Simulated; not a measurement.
## 1T-CaClBr monolayer: dipole of the cell against applied field, fitted and tested on a withheld row

System: 1T-CaClBr monolayer, 1 Br, 1 Ca and 1 Cl in the cell. Cell as run: a = 4.141, b = 4.141, c = 20.999 Å, angles 90.0, 90.0, 120.0°, 3 atoms. From the study “1T-CaClBr monolayer in a perpendicular field”.

Method: plane-wave DFT, PBE-D3(BJ), built-in PAW; response to a field along the normal, atoms held. Semilocal functionals give gaps that are too small, and excitons are not included. The field series itself is without spin-orbit coupling.

Results; the value marked ? is withheld:

| applied field (V/Å) | dipole of the cell (e·Å) |
| --- | --- |
| -0.25 | -0.0597 |
| -0.03 | 0.0118 |
| 0 | 0.0215 |
| 0.03 | 0.0313 |
| 0.15 | ? |
| 0.25 | 0.1028 |

Q: What dipole of the cell should the row at applied field = 0.15 V/Å hold? Fit a suitable law to the other rows.

**Law.** In a weak field the induced dipole is proportional to the field, so the points should lie on a straight line whose intercept is the permanent dipole. In symbols, p = c0 + c1 F, with dipole of the cell in e·Å.

**Fit.** Least squares on 5 rows: the means are 0 for F and 0.02154 for the value; the sums about the means are Sxx = 0.1268 and Sxy = 0.04121. So c1 = Sxy/Sxx = 0.325 and c0 = 0.02154 − c1 × 0 = 0.02154.

| applied field (V/Å) | computed | fit | computed − fit |
| --- | --- | --- | --- |
| -0.25 | -0.0597 | -0.05971 | 0.00001 |
| -0.03 | 0.0118 | 0.01179 | 0.00001 |
| 0 | 0.0215 | 0.02154 | -0.00004 |
| 0.03 | 0.0313 | 0.03129 | 0.00001 |
| 0.25 | 0.1028 | 0.10279 | 0.00001 |

The slope, 0.325 e Å²/V, is the response of the cell; times 14.40 eV Å it is a polarisability volume α of 4.68 Å³. Over the cell's area of 14.85 Å², 4πα/A = 3.96 Å, which in a slab model is d (1 − 1/ε).

**Prediction.** At applied field = 0.15 V/Å the law predicts 0.07029 e·Å. The computed value is 0.0703 e·Å, within one unit of its last digit of the prediction. The row lies between fitted rows, so this is an interpolation. The miss is of the size of the rounding of the printed values.

Measured cost of this study's runs, whether or not they are used above (PBE-D3(BJ), CaBrCl, 3 atoms, k-mesh 12×12×1, cutoff 420 eV), all on 2 threads of Arm Neoverse N1, overloaded host:

| run | runs | wall time |
| --- | --- | --- |
| SCF, bands and DOS | 2 | 64 to 83 s each |
| SCF and bands | 4 | 3.3 to 6.2 min each |

[Hosts, paths, dates, database ids (printed as entryN), source tags and the programs' standing remarks are cut or masked in the printed files.]

[Maps of the electrostatic potential energy from the program leave out the sawtooth potential of an applied field or a dipole correction, so their vacuum need not be flat; planar profiles and work functions include it.]
